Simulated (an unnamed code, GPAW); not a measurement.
# A 7-layer slab of Ag(111): work function by functional and basis, part 2 of 3

Wanted: work functions and dipole of a 7-layer slab of Ag(111), with the cost of each level.

GPAW 26.7.0 and the unnamed code; unnamed-code plane waves; slab in vacuum with a dipole correction, relaxation (the session's first sound run).

So far, upper work function (eV): step 2 (relaxation) 4.52.

## Step 3: Plane waves, PBE

The work function is the vacuum plateau of the electrostatic potential less the Fermi level; a dipole layer lets the two faces have plateaus of their own.

This step: GPAW, PAW setups; slab in vacuum (GPAW 26.7.0).

Contents of run.py:

```python
import json
import numpy as np
from ase import Atoms
from gpaw import GPAW, PW

slab = Atoms(
    ['Ag', 'Ag', 'Ag', 'Ag', 'Ag', 'Ag', 'Ag'],
    positions=[
        [0.00000, 0.00000, 7.00000],
        [1.44603, 0.83487, 9.36136],
        [2.89207, 1.66974, 11.72273],
        [0.00000, 0.00000, 14.14065],
        [1.44603, 0.83487, 16.55498],
        [2.89207, 1.66974, 18.95950],
        [0.00000, 0.00000, 21.38207]],
    cell=[[2.89207, 0.0, 0.0], [1.44603, 2.5046, 0.0], [0.0, 0.0, 28.16818]],
    pbc=[True, True, False])

slab.calc = GPAW(mode=PW(400), xc='PBE', kpts={'size': (12, 12, 1), 'gamma': True},
                 occupations={'name': 'fermi-dirac', 'width': 0.1}, nbands='160%',
                 convergence={'density': 1e-05}, maxiter=200,
                 poissonsolver={'dipolelayer': 'xy'},
                 symmetry={'tolerance': 1e-3}, txt='slab.txt')
result = {}
energy = slab.get_potential_energy()
fermi = slab.calc.get_fermi_level()
v = slab.calc.get_electrostatic_potential().mean((0, 1)) - fermi
n = slab.calc.get_pseudo_density().mean((0, 1))
L = slab.cell[2, 2]
z = np.arange(len(v)) * L / len(v)
low, high = slab.positions[:, 2].min(), slab.positions[:, 2].max()
below, above = np.interp([low - 4.8, high + 4.8], z, v)
slopes = [np.interp(x, z, np.gradient(v, z)) for x in (low - 4.8, high + 4.8)]
eps = np.array([[slab.calc.get_eigenvalues(k, s) for k in range(len(slab.calc.get_ibz_k_points()))]
                for s in range(slab.calc.get_number_of_spins())]) - fermi
top, bottom = eps[eps < 0].max(), eps[eps > 0].min()
dipole = slab.get_dipole_moment()[2]
print(f'energy {energy:.4f} eV, Fermi level {fermi:.4f} eV, dipole {dipole:.5f} e A')
print(f'potential 4.8 A off the faces, from the Fermi level: lower {below:.4f} eV, upper {above:.4f} eV')
print(f'slope of the potential there: lower {slopes[0]:.5f}, upper {slopes[1]:.5f} eV/A')
print(f'nearest levels on the mesh: {top:.4f} and {bottom:.4f} eV')
print('magnetic moment', round(slab.get_magnetic_moment(), 3))
result.update(energy=energy, fermi=fermi, dipole=dipole, below=below, above=above, slopes=slopes, edges=[top, bottom],
              z=z.tolist(), v=v.tolist(), n=n.tolist(), positions=slab.positions.tolist(),
              forces=slab.get_forces(apply_constraint=False).tolist(), moments=slab.get_magnetic_moments().tolist())
json.dump(result, open('result.json', 'w'))
```

Started as:

```console
$ OMP_NUM_THREADS=1 OPENBLAS_NUM_THREADS=1 python run.py
```

What it wrote:

```text
energy -19.0767 eV, Fermi level 2.9630 eV, dipole -0.00127 e A
potential 4.8 A off the faces, from the Fermi level: lower 4.4978 eV, upper 4.5338 eV
slope of the potential there: lower -0.00089, upper 0.00080 eV/A
nearest levels on the mesh: -0.0875 and 0.0378 eV
magnetic moment 0.0
```

Numbers from this step:

```yaml
dipole_along_the_normal: -0.001275 e·Å
levels_nearest_the_fermi_level_on_the_mesh: -0.08747, 0.03776 eV from the Fermi level
upper_work_function: 4.534 eV
lower_work_function: 4.498 eV
```

The electrostatic potential energy of an electron (without an applied field's), less the Fermi level, planar mean oscillates, so the rows of the table below give means over windows of 2.4 Å about each position, cut where the curve ends. Its maxima inside the range that stand out by 2 % of the span (Å: eV): 8.1: 0.742, 10.5: 0.823, 12.9: 1.13, 15.3: 1.11, 17.7: 1.05, 20.1: 1.07. Its minima: 7.0: -20.6, 9.4: -20.8, 11.7: -20.6, 14.2: -20.6, 16.6: -20.6, 19.0: -20.8, 21.4: -20.6.

The electrostatic potential energy of an electron (without an applied field's), less the Fermi level, planar mean by z; means over each step:

```
z (Å)  electrostatic potential energy of an electron (without an applied field's), less the Fermi level, planar mean (eV)
 1.20                                                                                                                4.50
 3.60                                                                                                                4.47
 6.00                                                                                                               -3.91
 8.40                                                                                                               -8.35
10.80                                                                                                               -8.30
13.20                                                                                                               -7.82
15.60                                                                                                               -7.83
18.00                                                                                                               -7.94
20.40                                                                                                               -7.76
22.80                                                                                                               0.297
25.20                                                                                                                4.52
27.60                                                                                                                4.53
```

The pseudo valence density, planar mean oscillates, so the rows of the table below give means over windows of 2.3 Å about each position, cut where the curve ends. Its maxima inside the range that stand out by 2 % of the span (Å: e/Å³): 7.1: 2.46, 9.4: 2.57, 11.7: 2.56, 14.2: 2.54, 16.5: 2.51, 19.0: 2.56, 21.3: 2.45. Its minima: 8.1: 0.193, 10.6: 0.202, 12.9: 0.178, 15.4: 0.186, 17.7: 0.182, 20.2: 0.179.

Table of pseudo valence density, planar mean by z; means over each step:

```
z (Å)  pseudo valence density, planar mean (e/Å³)
 1.15                                      2.6e-6
 3.45                                      6.0e-4
 5.75                                       0.404
 8.05                                       0.960
10.35                                       0.966
12.65                                       0.933
14.95                                       0.958
17.25                                       0.980
19.55                                       0.986
21.85                                       0.950
24.15                                     0.00452
26.45                                      1.4e-5
```

Force by atom:

```
atom  x (eV/Å)  y (eV/Å)  z (eV/Å)   size
 Ag1     0.000     0.000    -0.167  0.167
 Ag2     0.000     0.000     0.038  0.038
 Ag3     0.000     0.000     0.135  0.135
 Ag4     0.000     0.000    -0.005  0.005
 Ag5     0.000     0.000     0.001  0.001
 Ag6     0.000     0.000    -0.004  0.004
 Ag7     0.000     0.000     0.006  0.006
```

The potential is flat to 8.9e-4 eV/Å where it is read, so the vacuum is wide enough. The geometry is the other program's minimum; here the largest force on a free atom is 0.0060 eV/Å.

## Step 4: Self-consistent run: xc = "revPBE"

The same geometry under revPBE, to see how far the functional moves the levels against the vacuum.

run.py, as its differences from that of step 3:

```diff
@@ -18,3 +18,3 @@
 
-slab.calc = GPAW(mode=PW(400), xc='PBE', kpts={'size': (12, 12, 1), 'gamma': True},
+slab.calc = GPAW(mode=PW(400), xc='revPBE', kpts={'size': (12, 12, 1), 'gamma': True},
                  occupations={'name': 'fermi-dirac', 'width': 0.1}, nbands='160%',
```

What it wrote:

```text
energy -16.2012 eV, Fermi level 3.0979 eV, dipole -0.00128 e A
potential 4.8 A off the faces, from the Fermi level: lower 4.3227 eV, upper 4.3591 eV
slope of the potential there: lower -0.00093, upper 0.00068 eV/A
nearest levels on the mesh: -0.0841 and 0.0428 eV
magnetic moment 0.0
```

Numbers from this step:

```yaml
dipole_along_the_normal: -0.001284 e·Å
levels_nearest_the_fermi_level_on_the_mesh: -0.08413, 0.04281 eV from the Fermi level
upper_work_function: 4.359 eV
lower_work_function: 4.323 eV
```

The electrostatic potential energy of an electron (without an applied field's), less the Fermi level, planar mean oscillates, so the rows of the table below give means over windows of 2.4 Å about each position, cut where the curve ends. Its maxima inside the range that stand out by 2 % of the span (Å: eV): 8.1: 0.611, 10.5: 0.699, 12.9: 1.00, 15.3: 0.985, 17.7: 0.926, 20.1: 0.933. Its minima: 7.0: -20.7, 9.4: -20.8, 11.7: -20.7, 14.2: -20.7, 16.6: -20.7, 19.0: -20.8, 21.4: -20.7.

Table of electrostatic potential energy of an electron (without an applied field's), less the Fermi level, planar mean by z; means over each step:

```
z (Å)  electrostatic potential energy of an electron (without an applied field's), less the Fermi level, planar mean (eV)
 1.20                                                                                                                4.32
 3.60                                                                                                                4.29
 6.00                                                                                                               -4.04
 8.40                                                                                                               -8.46
10.80                                                                                                               -8.40
13.20                                                                                                               -7.92
15.60                                                                                                               -7.94
18.00                                                                                                               -8.05
20.40                                                                                                               -7.87
22.80                                                                                                               0.147
25.20                                                                                                                4.35
27.60                                                                                                                4.36
```

The pseudo valence density, planar mean oscillates, so the rows of the table below give means over windows of 2.3 Å about each position, cut where the curve ends. Its maxima inside the range that stand out by 2 % of the span (Å: e/Å³): 7.1: 2.46, 9.4: 2.57, 11.7: 2.56, 14.2: 2.55, 16.5: 2.51, 19.0: 2.57, 21.3: 2.45. Its minima: 8.1: 0.192, 10.6: 0.201, 12.9: 0.177, 15.4: 0.185, 17.7: 0.181, 20.2: 0.178.

Pseudo valence density, planar mean against z; means over each step:

```
z (Å)  pseudo valence density, planar mean (e/Å³)
 1.15                                      2.7e-6
 3.45                                      6.0e-4
 5.75                                       0.404
 8.05                                       0.960
10.35                                       0.966
12.65                                       0.933
14.95                                       0.958
17.25                                       0.980
19.55                                       0.986
21.85                                       0.950
24.15                                     0.00446
26.45                                      1.5e-5
```

Force by atom:

```
atom  x (eV/Å)  y (eV/Å)  z (eV/Å)   size
 Ag1     0.000     0.000    -0.302  0.302
 Ag2     0.000     0.000     0.039  0.039
 Ag3     0.000     0.000     0.143  0.143
 Ag4     0.000     0.000    -0.005  0.005
 Ag5     0.000     0.000     0.000  0.000
 Ag6     0.000     0.000    -0.003  0.003
 Ag7     0.000     0.000     0.134  0.134
```

The upper face's work function is 4.359 eV, against 4.534 eV in the first plane-wave PBE run at this geometry.

## Step 5: Self-consistent run: xc = "vdW-DF2"

The same geometry under vdW-DF2, to see how far the functional moves the levels against the vacuum (the van der Waals functionals take revPBE setups).

run.py, as its differences from that of step 4:

```diff
@@ -18,3 +18,3 @@
 
-slab.calc = GPAW(mode=PW(400), xc='revPBE', kpts={'size': (12, 12, 1), 'gamma': True},
+slab.calc = GPAW(mode=PW(400), xc='vdW-DF2', kpts={'size': (12, 12, 1), 'gamma': True},
                  occupations={'name': 'fermi-dirac', 'width': 0.1}, nbands='160%',
```

What it wrote:

```text
energy -666.6578 eV, Fermi level 2.9729 eV, dipole -0.00112 e A
potential 4.8 A off the faces, from the Fermi level: lower 4.8647 eV, upper 4.8966 eV
slope of the potential there: lower -0.00156, upper 0.00165 eV/A
nearest levels on the mesh: -0.1301 and 0.0678 eV
magnetic moment 0.0
```

This step gave:

```yaml
dipole_along_the_normal: -0.001117 e·Å
levels_nearest_the_fermi_level_on_the_mesh: -0.1301, 0.06777 eV from the Fermi level
upper_work_function: 4.897 eV
lower_work_function: 4.865 eV
```

The upper face's work function is 4.897 eV, against 4.534 eV in the first plane-wave PBE run at this geometry.

## Step 6: Self-consistent run: xc = "RPBE"

The same geometry under RPBE, to see how far the functional moves the levels against the vacuum.

run.py, as its differences from that of step 5:

```diff
@@ -18,3 +18,3 @@
 
-slab.calc = GPAW(mode=PW(400), xc='vdW-DF2', kpts={'size': (12, 12, 1), 'gamma': True},
+slab.calc = GPAW(mode=PW(400), xc='RPBE', kpts={'size': (12, 12, 1), 'gamma': True},
                  occupations={'name': 'fermi-dirac', 'width': 0.1}, nbands='160%',
```

What it wrote:

```text
energy -15.5502 eV, Fermi level 3.1331 eV, dipole -0.00133 e A
potential 4.8 A off the faces, from the Fermi level: lower 4.2985 eV, upper 4.3356 eV
slope of the potential there: lower -0.00095, upper 0.00117 eV/A
nearest levels on the mesh: -0.0821 and 0.0438 eV
magnetic moment 0.0
```

This step gave:

```
dipole along the normal                    : -0.001325 e·Å
levels nearest the Fermi level on the mesh : -0.08206, 0.04382 eV from the Fermi level
upper work function                        : 4.336 eV
lower work function                        : 4.299 eV
```

The electrostatic potential energy of an electron (without an applied field's), less the Fermi level, planar mean oscillates, so the rows of the table below give means over windows of 2.4 Å about each position, cut where the curve ends. Its maxima inside the range that stand out by 2 % of the span (Å: eV): 8.1: 0.563, 10.5: 0.651, 12.9: 0.952, 15.3: 0.936, 17.7: 0.878, 20.1: 0.884. Its minima: 7.0: -20.8, 9.4: -20.9, 11.7: -20.7, 14.2: -20.7, 16.6: -20.7, 19.0: -20.9, 21.4: -20.7.

The electrostatic potential energy of an electron (without an applied field's), less the Fermi level, planar mean by z; means over each step:

```
z (Å)  electrostatic potential energy of an electron (without an applied field's), less the Fermi level, planar mean (eV)
 1.20                                                                                                                4.30
 3.60                                                                                                                4.27
 6.00                                                                                                               -4.08
 8.40                                                                                                               -8.50
10.80                                                                                                               -8.44
13.20                                                                                                               -7.97
15.60                                                                                                               -7.98
18.00                                                                                                               -8.09
20.40                                                                                                               -7.91
22.80                                                                                                               0.107
25.20                                                                                                                4.32
27.60                                                                                                                4.34
```

The upper face's work function is 4.336 eV, against 4.534 eV in the first plane-wave PBE run at this geometry.

## Step 7: Self-consistent run: xc = "LDA"

The same geometry under LDA, to see how far the functional moves the levels against the vacuum.

run.py, as its differences from that of step 6:

```diff
@@ -18,3 +18,3 @@
 
-slab.calc = GPAW(mode=PW(400), xc='RPBE', kpts={'size': (12, 12, 1), 'gamma': True},
+slab.calc = GPAW(mode=PW(400), xc='LDA', kpts={'size': (12, 12, 1), 'gamma': True},
                  occupations={'name': 'fermi-dirac', 'width': 0.1}, nbands='160%',
```

What it wrote:

```text
energy -25.8990 eV, Fermi level 2.5395 eV, dipole -0.00128 e A
potential 4.8 A off the faces, from the Fermi level: lower 4.9182 eV, upper 4.9542 eV
slope of the potential there: lower -0.00058, upper 0.00069 eV/A
nearest levels on the mesh: -0.0946 and 0.0154 eV
magnetic moment 0.0
```

This step gave:

* dipole along the normal: -0.001280 e·Å
* levels nearest the Fermi level on the mesh: -0.09464, 0.01536 eV from the Fermi level
* upper work function: 4.954 eV
* lower work function: 4.918 eV

The upper face's work function is 4.954 eV, against 4.534 eV in the first plane-wave PBE run at this geometry.

## Step 8: OptPBE vdW: xc = "optPBE-vdW"

The same geometry under optPBE-vdW, to see how far the functional moves the levels against the vacuum (the van der Waals functionals take revPBE setups).

run.py, as its differences from that of step 7:

```diff
@@ -18,3 +18,3 @@
 
-slab.calc = GPAW(mode=PW(400), xc='LDA', kpts={'size': (12, 12, 1), 'gamma': True},
+slab.calc = GPAW(mode=PW(400), xc='optPBE-vdW', kpts={'size': (12, 12, 1), 'gamma': True},
                  occupations={'name': 'fermi-dirac', 'width': 0.1}, nbands='160%',
```

What it wrote:

```text
energy -122.0601 eV, Fermi level 2.9366 eV, dipole -0.00119 e A
potential 4.8 A off the faces, from the Fermi level: lower 4.6717 eV, upper 4.7056 eV
slope of the potential there: lower -0.00127, upper 0.00134 eV/A
nearest levels on the mesh: -0.0177 and 0.0431 eV
magnetic moment 0.0
```

Numbers from this step:

```
dipole along the normal                    : -0.001190 e·Å
levels nearest the Fermi level on the mesh : -0.01767, 0.04311 eV from the Fermi level
upper work function                        : 4.706 eV
lower work function                        : 4.672 eV
```

The upper face's work function is 4.706 eV, against 4.534 eV in the first plane-wave PBE run at this geometry.

## Step 9: Real-space grid: mode = "fd"

A real-space grid is a second complete basis, so it checks the plane-wave result.

run.py, as its differences from that of step 8:

```diff
@@ -3,3 +3,3 @@
 from ase import Atoms
-from gpaw import GPAW, PW
+from gpaw import GPAW
 
@@ -18,3 +18,3 @@
 
-slab.calc = GPAW(mode=PW(400), xc='optPBE-vdW', kpts={'size': (12, 12, 1), 'gamma': True},
+slab.calc = GPAW(mode='fd', h=0.18, xc='PBE', kpts={'size': (12, 12, 1), 'gamma': True},
                  occupations={'name': 'fermi-dirac', 'width': 0.1}, nbands='160%',
```

What it wrote:

```text
energy -20.1579 eV, Fermi level -4.5137 eV, dipole -0.00133 e A
potential 4.8 A off the faces, from the Fermi level: lower 4.4956 eV, upper 4.5314 eV
slope of the potential there: lower -0.00062, upper 0.00060 eV/A
nearest levels on the mesh: -0.0855 and 0.0393 eV
magnetic moment 0.0
```

Numbers from this step:

* dipole along the normal: -0.001334 e·Å
* levels nearest the Fermi level on the mesh: -0.08554, 0.03926 eV from the Fermi level
* upper work function: 4.531 eV
* lower work function: 4.496 eV

The upper face's work function is 4.531 eV, against 4.534 eV in the first plane-wave PBE run at this geometry.

(Part 2 of 3 ends here.)

[Logs are printed without paths, hosts, clocks, repeated set-up lines and the standing remarks that a program may print on its own settings, such as how far it seeks lower states.]

[Hosts, paths, dates, database ids (printed as entryN), source tags and the programs' standing remarks are cut or masked in the printed files.]
